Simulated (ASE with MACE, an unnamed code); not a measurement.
# Site preference of Ag in place of Cu in Σ13 (320)[001] symmetric tilt boundary in Cu with 13 % Al, 10 of 10 solute atoms at the boundaries (76 atoms), part 3 of 4

At which site of Σ13 (320)[001] symmetric tilt boundary in Cu with 13 % Al, 10 of 10 solute atoms at the boundaries (76 atoms) does Ag in place of Cu cost least, and what about the site decides it?

unnamed code; Kohn-Sham DFT, PBE, PAW (set soft_2), plane waves.

So far. Step 7 (Ag on a site of Cu, site Cu33): The relaxation converged after 4 steps, 0.222 eV below its start, with a largest force component of 0.049 eV/Å.

### 8. Ag on a site of Cu, site Cu62

The site has 11 bonded neighbours (AlCu10) at 2.62 Å on average, in the upper grain. 

File input.yaml:

```yaml
crystal:
  lattice:
    - [7.36996, 0.0, 0.0]
    - [1.84249, 6.64319, 0.0]
    - [0.0, 0.0, 19.8096]
  atoms:
    [... atom lines 1 to 58 left out ...]
    - { symbol: Cu, position: [0.63339, 0.51812, 0.49906] }
    - { symbol: Al, position: [0.88427, 0.46008, 0.93716] }
    - { symbol: Cu, position: [0.98529, 0.06451, 0.93582] }
    - { symbol: Ag, position: [0.57117, 0.69712, 0.91069] }
    - { symbol: Cu, position: [0.66854, 0.3064, 0.87476] }
    - { symbol: Cu, position: [0.76996, 0.91838, 0.86187] }
    - { symbol: Cu, position: [0.86048, 0.55267, 0.82157] }
    [... atom lines 66 to 76 left out ...]
kpoints:
  mp_grid: { grid: [2, 2, 1] }
hamiltonian:
  xc: pbe
scf:
  occupations: { method: fermi_dirac, width: 0.1 }
output:
  forces: true
  eigenvalues: true
relax:
  f_tol: 0.05
  max_steps: 90
```

Command:

```sh
dft run input.yaml --threads 6 --pin off --max-ram 102400MiB --backend cuda --events-out ev --progress --plain --runs-dir out
```

Numbers of over 12 decimals in the logs are rounded to 6 here.

The log of the run:

```text
[...]
GPU FFT provider: cuFFT
GPU libraries: cuBLAS 13.8.2, cuFFT 12.4.0, cuSOLVER 12.3.4
Crystal: 76 atoms, lattice volume = 969.879 Å³
Basis set: ecut = 420 eV, 18961 PW (Γ), exchange–correlation on 100×96×270 points (8 copies of the dense FFT grid, shifted against one another)
Bands: 771, of which v1, the nominal top of the filled ones, is band 642 counted from 1 (641 counted from 0)
Symmetry: 1 space group operations
[...]
k-points: 4
[...]
GPU buffer pool allocated for 324000 grid points (all kernels)
[...]
SCF iter   1: F=—  HF=-443602.443342 eV  |F-HF|=—  |Δ(HF+E_count)|=         —  Δρ=3.76e-3  dr2=8.24e-1  ethr=1.77e-3  ⟨swp⟩=5.0  Hψ=10773  notcnv=0  defer=259
[...]
SCF iter   7: F=—  HF=-443602.413039 eV  |F-HF|=—  |Δ(HF+E_count)|=   1.44e-5  Δρ=5.90e-5  dr2=8.54e-5  ethr=2.01e-8  ⟨swp⟩=2.0  Hψ=5277  notcnv=0  defer=312
SCF iter   8: F=-443602.413019 eV  HF=-443602.413034 eV  |F-HF|=1.54e-5  |Δ(HF+E_count)|=   5.23e-6  Δρ=1.90e-5  dr2=1.63e-5  ethr=4.87e-9  ⟨swp⟩=8.0  Hψ=13103  notcnv=0
SCF 1 converged in 8 iterations: F = -443602.413019 eV  dr2 = 1.63e-5
[...]
relax step   1: F+E_penalty+E_count = -443602.41301851 eV  Δ(F+E_penalty+E_count) = +0.000e0 eV  max|allowed force component| = 6.008e-1 eV/Å  Δτ_max = 0.0000 Å  (8 SCF iters, dr2 threshold 6.25e-5 eV, accepted)
[...]
relax step   2: F+E_penalty+E_count = -443602.54567677 eV  Δ(F+E_penalty+E_count) = -1.327e-1 eV  max|allowed force component| = 3.472e-1 eV/Å  Δτ_max = 0.0431 Å  (7 SCF iters, dr2 threshold 2.26e-5 eV, accepted)
[...]
relax step   3: F+E_penalty+E_count = -443602.62571067 eV  Δ(F+E_penalty+E_count) = -8.003e-2 eV  max|allowed force component| = 1.128e-1 eV/Å  Δτ_max = 0.0831 Å  (9 SCF iters, dr2 threshold 7.53e-6 eV, accepted)
[...]
relax step   4: F+E_penalty+E_count = -443602.63120158 eV  Δ(F+E_penalty+E_count) = -5.491e-3 eV  max|allowed force component| = 1.751e-1 eV/Å  Δτ_max = 0.2000 Å  (10 SCF iters, accepted)
[...]
relax step   5: F+E_penalty+E_count = -443602.64290846 eV  Δ(F+E_penalty+E_count) = -1.171e-2 eV  max|allowed force component| = 1.602e-2 eV/Å  Δτ_max = 0.0756 Å  (8 SCF iters, dr2 threshold 3.24e-6 eV, accepted)
[...]
relax step   6: F+E_penalty+E_count = -443602.64290943 eV  Δ(F+E_penalty+E_count) = -9.728e-7 eV  max|allowed force component| = 1.603e-2 eV/Å  Δτ_max = 0.0000 Å  (6 SCF iters, accepted)
SCF converged after 6 iterations
Free energy (F): -443602.642909 eV
[...]
Internal energy: -443602.083979 eV  (E = F + TS)
E sigma→0 (E₀):  -443602.363444 eV
Entropy (-TS):   -0.558931 eV (-7.354 meV/atom)
Fermi energy:    14.898278 eV
[...]
Σ components = -443602.642909   (vs F -443602.642909, Δ=0.00e0)
--- Forces (eV/Å), atoms counted from 1 ---
  atom   1  Cu     0.00332214     0.00270144    -0.00067673
  atom   2  Cu     0.00947338    -0.00396930     0.00153622
  atom   3  Cu    -0.00259449    -0.00144794     0.00321871
  atom   4  Cu    -0.00168731     0.00251078    -0.00040232
[...]
atom  76  Al     0.00088720    -0.00234668    -0.00025096
  max |Σ_I F_I| component: 1.28e-5 eV/Å
--- Band table (eV) ---
[...]
--- Relaxed structure (6 steps of the walk, 6 accepted, 0 SCFs on fresh bases) ---
  F+E_penalty+E_count = -443602.64290943 eV   max|allowed force component| = 1.603e-2 eV/Å
  atoms:
    - { symbol: Cu, position: [0.188128, 0.240718, 0.00150704] }
    - { symbol: Cu, position: [0.273385, 0.837148, 0.00472539] }
    - { symbol: Cu, position: [0.385302, 0.454222, 0.058822] }
    - { symbol: Cu, position: [0.487634, 0.064273, 0.064127] }
[...]
- { symbol: Al, position: [0.913284, 0.269107, 0.562017] }
```

The job ended after 19 s (1 × NVIDIA H100 80GB HBM3 with 6 threads of AMD EPYC 7R13 (Zen 3), shared host; peak memory 1.6 GiB).

That memory is the host's; the program planned 18.7 GiB on the GPU.

The relaxation converged after 6 steps, 0.230 eV below its start, with a largest force component of 0.016 eV/Å.

The surroundings of the Ag atom, after relaxation, nearest first, numbered as they follow in the input and with coordinates relative to it.

```tsv
atom	x	y	z	distance (Å)	bonds
Ag62	0.00	0.00	0.00	0.00	11
Cu22	-1.95	-1.60	0.38	2.55	10
Al60	1.94	-1.67	0.26	2.57	11
Cu23	0.03	2.57	0.24	2.58	12
Cu26	-1.85	1.50	-1.26	2.70	12
Cu64	1.85	1.51	-1.27	2.71	12
Cu2	-1.96	0.96	1.62	2.72	13
Cu40	1.98	0.94	1.61	2.72	13
Cu63	-0.04	-2.59	-0.96	2.76	12
Cu27	-1.84	-0.97	-1.97	2.87	12
Cu65	1.85	-0.95	-2.02	2.90	12
Cu67	-0.01	0.55	-2.85	2.90	12
```

The column of bonds counts only the pairs Cu-Cu within 3.18 Å, Cu-Al within 3.18 Å, Cu-Ag within 3.18 Å, Al-Al within 3.18 Å, Al-Ag within 3.18 Å; other neighbours, such as metal atoms beside each other in a compound, aren't counted, and periodic images can show an atom twice.

The largest move is 0.25 Å, by Ag62.

### 9. Ag on a site of Cu, site Cu46

The site has 12 bonded neighbours (AlCu11) at 2.59 Å on average, in the lower grain. 

input.yaml, the sections that differ from step 8:

```yaml
crystal:
  lattice:
    - [7.36996, 0.0, 0.0]
    - [1.84249, 6.64319, 0.0]
    - [0.0, 0.0, 19.8096]
  atoms:
    [... atom lines 1 to 42 left out ...]
    - { symbol: Cu, position: [0.57231, 0.68953, 0.08998] }
    - { symbol: Cu, position: [0.67214, 0.29657, 0.12553] }
    - { symbol: Cu, position: [0.77331, 0.90675, 0.13807] }
    - { symbol: Ag, position: [0.86615, 0.53934, 0.17961] }
    - { symbol: Cu, position: [0.96422, 0.14342, 0.19084] }
    - { symbol: Cu, position: [0.55685, 0.7646, 0.22156] }
    - { symbol: Cu, position: [0.65281, 0.38201, 0.24769] }
    [... atom lines 50 to 76 left out ...]
# kpoints, hamiltonian, scf, output, relax: as in step 8
```

The log of the run:

```text
[...]
GPU FFT provider: cuFFT
GPU libraries: cuBLAS 13.8.2, cuFFT 12.4.0, cuSOLVER 12.3.4
Crystal: 76 atoms, lattice volume = 969.879 Å³
Basis set: ecut = 420 eV, 18961 PW (Γ), exchange–correlation on 100×96×270 points (8 copies of the dense FFT grid, shifted against one another)
Bands: 771, of which v1, the nominal top of the filled ones, is band 642 counted from 1 (641 counted from 0)
Symmetry: 1 space group operations
[...]
k-points: 4
[...]
GPU buffer pool allocated for 324000 grid points (all kernels)
[...]
SCF iter   1: F=—  HF=-443602.064141 eV  |F-HF|=—  |Δ(HF+E_count)|=         —  Δρ=3.72e-3  dr2=7.30e-1  ethr=1.77e-3  ⟨swp⟩=5.0  Hψ=10809  notcnv=0  defer=254
[...]
SCF iter   7: F=—  HF=-443602.036312 eV  |F-HF|=—  |Δ(HF+E_count)|=   1.26e-5  Δρ=5.88e-5  dr2=8.81e-5  ethr=1.91e-8  ⟨swp⟩=2.0  Hψ=5354  notcnv=0  defer=314
SCF iter   8: F=-443602.036291 eV  HF=-443602.036307 eV  |F-HF|=1.54e-5  |Δ(HF+E_count)|=   5.15e-6  Δρ=1.94e-5  dr2=1.63e-5  ethr=4.87e-9  ⟨swp⟩=8.2  Hψ=13373  notcnv=0
SCF 1 converged in 8 iterations: F = -443602.036291 eV  dr2 = 1.63e-5
[...]
relax step   1: F+E_penalty+E_count = -443602.03629137 eV  Δ(F+E_penalty+E_count) = +0.000e0 eV  max|allowed force component| = 9.775e-1 eV/Å  Δτ_max = 0.0000 Å  (8 SCF iters, dr2 threshold 6.25e-5 eV, accepted)
[...]
relax step   2: F+E_penalty+E_count = -443602.19434921 eV  Δ(F+E_penalty+E_count) = -1.581e-1 eV  max|allowed force component| = 3.660e-1 eV/Å  Δτ_max = 0.0482 Å  (6 SCF iters, dr2 threshold 5.97e-5 eV, accepted)
[...]
relax step   3: F+E_penalty+E_count = -443602.26045341 eV  Δ(F+E_penalty+E_count) = -6.610e-2 eV  max|allowed force component| = 4.302e-2 eV/Å  Δτ_max = 0.0447 Å  (8 SCF iters, dr2 threshold 8.37e-6 eV, accepted)
[...]
relax step   4: F+E_penalty+E_count = -443602.26046107 eV  Δ(F+E_penalty+E_count) = -7.665e-6 eV  max|allowed force component| = 4.310e-2 eV/Å  Δτ_max = 0.0000 Å  (6 SCF iters, accepted)
SCF converged after 6 iterations
Free energy (F): -443602.260461 eV
[...]
Internal energy: -443601.698729 eV  (E = F + TS)
E sigma→0 (E₀):  -443601.979595 eV
Entropy (-TS):   -0.561732 eV (-7.391 meV/atom)
Fermi energy:    14.900730 eV
[...]
Σ components = -443602.260461   (vs F -443602.260461, Δ=0.00e0)
--- Forces (eV/Å), atoms counted from 1 ---
  atom   1  Cu    -0.00058331     0.00521439    -0.00579870
  atom   2  Cu     0.00182287    -0.00022264    -0.00143810
  atom   3  Cu    -0.00271394     0.00434746     0.00627136
  atom   4  Cu    -0.00575375     0.00167564    -0.00349098
[...]
atom  76  Al     0.00080004     0.00473452    -0.00132177
  max |Σ_I F_I| component: 2.75e-5 eV/Å
--- Band table (eV) ---
[...]
--- Relaxed structure (4 steps of the walk, 4 accepted, 0 SCFs on fresh bases) ---
  F+E_penalty+E_count = -443602.26046107 eV   max|allowed force component| = 4.310e-2 eV/Å
  atoms:
    - { symbol: Cu, position: [0.187701, 0.250880, -0.000741377] }
    - { symbol: Cu, position: [0.291391, 0.836068, -0.000890543] }
    - { symbol: Cu, position: [0.387562, 0.452495, 0.057853] }
    - { symbol: Cu, position: [0.483391, 0.064173, 0.063518] }
[...]
- { symbol: Al, position: [0.913468, 0.267800, 0.562547] }
```

The job ended after 15 s (1 × NVIDIA H100 80GB HBM3 with 6 threads; peak memory 1.6 GiB).

That memory is the host's; the program planned 18.7 GiB on the GPU.

The relaxation converged after 4 steps, 0.224 eV below its start, with a largest force component of 0.043 eV/Å.

The surroundings of the Ag atom, after relaxation, nearest first, numbered as they follow in the input and with coordinates relative to it.

```tsv
atom	x	y	z	distance (Å)	bonds
Ag46	0.00	0.00	0.00	0.00	12
Al41	0.00	-0.58	-2.38	2.45	10
Cu51	0.03	0.54	2.50	2.56	12
Cu48	-1.92	1.52	0.87	2.59	12
Cu11	1.90	-1.07	1.40	2.60	12
Cu49	-1.91	-1.09	1.39	2.60	12
Cu10	1.91	1.53	0.89	2.60	12
Cu45	-0.01	2.49	-0.85	2.63	12
Cu47	0.00	-2.69	0.23	2.70	12
Cu6	1.89	-1.63	-1.09	2.73	12
Cu44	-1.89	-1.64	-1.09	2.73	12
Cu5	1.90	1.00	-1.79	2.79	11
Cu43	-1.90	1.00	-1.82	2.81	11
```

The column of bonds counts only the pairs Cu-Cu within 3.18 Å, Cu-Al within 3.18 Å, Cu-Ag within 3.18 Å, Al-Al within 3.18 Å, Al-Ag within 3.18 Å; other neighbours, such as metal atoms beside each other in a compound, aren't counted, and periodic images can show an atom twice.

The largest move is 0.09 Å, by Cu51.

### 10. Ag on a site of Cu, site Cu42

The site has 12 bonded neighbours (AlCu11) at 2.62 Å on average, in the lower grain. 

input.yaml, the sections that differ from step 9:

```yaml
crystal:
  lattice:
    - [7.36996, 0.0, 0.0]
    - [1.84249, 6.64319, 0.0]
    - [0.0, 0.0, 19.8096]
  atoms:
    [... atom lines 1 to 38 left out ...]
    - { symbol: Cu, position: [0.69119, 0.24787, 0.00011] }
    - { symbol: Cu, position: [0.79346, 0.82787, 0.00027] }
    - { symbol: Al, position: [0.88592, 0.45585, 0.06354] }
    - { symbol: Ag, position: [0.98695, 0.05896, 0.06426] }
    - { symbol: Cu, position: [0.57231, 0.68953, 0.08998] }
    - { symbol: Cu, position: [0.67214, 0.29657, 0.12553] }
    - { symbol: Cu, position: [0.77331, 0.90675, 0.13807] }
    [... atom lines 46 to 76 left out ...]
# kpoints, hamiltonian, scf, output, relax: as in step 9
```

The log of the run:

```text
[...]
GPU FFT provider: cuFFT
GPU libraries: cuBLAS 13.8.2, cuFFT 12.4.0, cuSOLVER 12.3.4
Crystal: 76 atoms, lattice volume = 969.879 Å³
Basis set: ecut = 420 eV, 18961 PW (Γ), exchange–correlation on 100×96×270 points (8 copies of the dense FFT grid, shifted against one another)
Bands: 771, of which v1, the nominal top of the filled ones, is band 642 counted from 1 (641 counted from 0)
Symmetry: 1 space group operations
[...]
k-points: 4
[...]
GPU buffer pool allocated for 324000 grid points (all kernels)
[...]
SCF iter   1: F=—  HF=-443602.319460 eV  |F-HF|=—  |Δ(HF+E_count)|=         —  Δρ=3.74e-3  dr2=8.06e-1  ethr=1.77e-3  ⟨swp⟩=5.0  Hψ=10780  notcnv=0  defer=250
[...]
SCF iter   7: F=—  HF=-443602.290271 eV  |F-HF|=—  |Δ(HF+E_count)|=   1.37e-5  Δρ=5.89e-5  dr2=8.76e-5  ethr=2.03e-8  ⟨swp⟩=2.0  Hψ=5277  notcnv=0  defer=310
SCF iter   8: F=-443602.290250 eV  HF=-443602.290266 eV  |F-HF|=1.63e-5  |Δ(HF+E_count)|=   5.33e-6  Δρ=1.89e-5  dr2=1.70e-5  ethr=4.87e-9  ⟨swp⟩=8.2  Hψ=13334  notcnv=0
SCF 1 converged in 8 iterations: F = -443602.290250 eV  dr2 = 1.70e-5
[...]
relax step   1: F+E_penalty+E_count = -443602.29024959 eV  Δ(F+E_penalty+E_count) = +0.000e0 eV  max|allowed force component| = 6.252e-1 eV/Å  Δτ_max = 0.0000 Å  (8 SCF iters, dr2 threshold 6.25e-5 eV, accepted)
[...]
relax step   2: F+E_penalty+E_count = -443602.43474456 eV  Δ(F+E_penalty+E_count) = -1.445e-1 eV  max|allowed force component| = 3.520e-1 eV/Å  Δτ_max = 0.0418 Å  (7 SCF iters, dr2 threshold 2.44e-5 eV, accepted)
[...]
relax step   3: F+E_penalty+E_count = -443602.51571569 eV  Δ(F+E_penalty+E_count) = -8.097e-2 eV  max|allowed force component| = 8.194e-2 eV/Å  Δτ_max = 0.0758 Å  (9 SCF iters, dr2 threshold 7.74e-6 eV, accepted)
[...]
relax step   4: F+E_penalty+E_count = -443602.47154556 eV  Δ(F+E_penalty+E_count) = +4.417e-2 eV  max|allowed force component| = 2.667e-1 eV/Å  Δτ_max = 0.2000 Å  (12 SCF iters, rejected (line search))
[...]
relax step   5: F+E_penalty+E_count = -443602.51532789 eV  Δ(F+E_penalty+E_count) = +3.878e-4 eV  max|allowed force component| = 3.913e-1 eV/Å  Δτ_max = 0.1000 Å  (12 SCF iters, rejected (line search))
[...]
relax step   6: F+E_penalty+E_count = -443602.52516614 eV  Δ(F+E_penalty+E_count) = -9.450e-3 eV  max|allowed force component| = 3.480e-2 eV/Å  Δτ_max = 0.0500 Å  (9 SCF iters, accepted)
SCF converged after 9 iterations
Free energy (F): -443602.525166 eV
[...]
Internal energy: -443601.959729 eV  (E = F + TS)
E sigma→0 (E₀):  -443602.242448 eV
Entropy (-TS):   -0.565437 eV (-7.440 meV/atom)
Fermi energy:    14.903285 eV
[...]
Σ components = -443602.525166   (vs F -443602.525166, Δ=0.00e0)
--- Forces (eV/Å), atoms counted from 1 ---
  atom   1  Cu    -0.00103889     0.00799558    -0.00213896
  atom   2  Cu     0.01824493    -0.00357860    -0.00517269
  atom   3  Cu     0.00379670    -0.00014712    -0.00374534
  atom   4  Cu    -0.00002201    -0.00035744    -0.00018986
[...]
atom  76  Al     0.00217739     0.00061244     0.00510084
  max |Σ_I F_I| component: 5.97e-5 eV/Å
--- Band table (eV) ---
[...]
--- Relaxed structure (6 steps of the walk, 4 accepted, 0 SCFs on fresh bases) ---
  F+E_penalty+E_count = -443602.52516614 eV   max|allowed force component| = 3.480e-2 eV/Å
  atoms:
    - { symbol: Cu, position: [0.189232, 0.260140, -0.00101046] }
    - { symbol: Cu, position: [0.304841, 0.829683, -0.00306121] }
    - { symbol: Cu, position: [0.388736, 0.451262, 0.058705] }
    - { symbol: Cu, position: [0.484922, 0.061298, 0.064694] }
[...]
- { symbol: Al, position: [0.912765, 0.270855, 0.562234] }
```

Run time: 25 s. Hardware: 1 × NVIDIA H100 80GB HBM3 with 6 threads; peak memory 1.6 GiB.

That memory is the host's; the program planned 18.7 GiB on the GPU.

The relaxation converged after 6 steps, 0.235 eV below its start, with a largest force component of 0.035 eV/Å.

### 11. Ag on a site of Cu, site Cu9

The site has 12 bonded neighbours (Cu12) at 2.58 Å on average, in the lower grain. 

Input and log are left out; they have the form of those shown for this kind of step.

Elapsed: 20 s, on 1 × NVIDIA H100 80GB HBM3 with 6 threads of AMD EPYC 7R13 (Zen 3), shared host; peak memory 1.6 GiB; 49 s of CPU time.

That memory is the host's; the program planned 18.7 GiB on the GPU.

The relaxation converged after 5 steps, 0.225 eV below its start, with a largest force component of 0.013 eV/Å.

A closer look about the Ag atom, after relaxation: 13 atoms, nearest first, numbered in the order of the input, with positions taken from that point.

```tsv
atom	x	y	z	distance (Å)	bonds
Ag9	0.00	0.00	0.00	0.00	12
Cu44	1.90	1.10	-1.35	2.58	12
Cu6	-1.90	1.13	-1.34	2.59	12
Cu14	-0.03	0.55	2.55	2.61	12
Cu48	-0.02	-2.55	0.63	2.63	12
Cu50	1.89	-1.03	1.53	2.64	12
Cu7	-1.90	-1.49	-1.07	2.64	12
Cu12	-1.89	-1.01	1.58	2.66	12
Cu4	0.01	-0.52	-2.61	2.67	12
Cu49	1.85	1.60	1.13	2.69	12
Cu45	1.89	-1.58	-1.12	2.70	13
Cu8	-0.01	2.70	-0.30	2.71	12
Cu11	-1.86	1.63	1.14	2.72	12
```

The column of bonds counts only the pairs Cu-Cu within 3.23 Å, Cu-Al within 3.23 Å, Cu-Ag within 3.23 Å, Al-Al within 3.23 Å; other neighbours, such as metal atoms beside each other in a compound, aren't counted, and periodic images can show an atom twice.

The largest move is 0.12 Å, by Al41.

[end of part 3 of 4]

[Logs are printed without paths, hosts, clocks, repeated set-up lines and the standing remarks that a program may print on its own settings, such as how far it seeks lower states.]

[Hosts, paths, dates, database ids (printed as entryN), source tags and the programs' standing remarks are cut or masked in the printed files.]
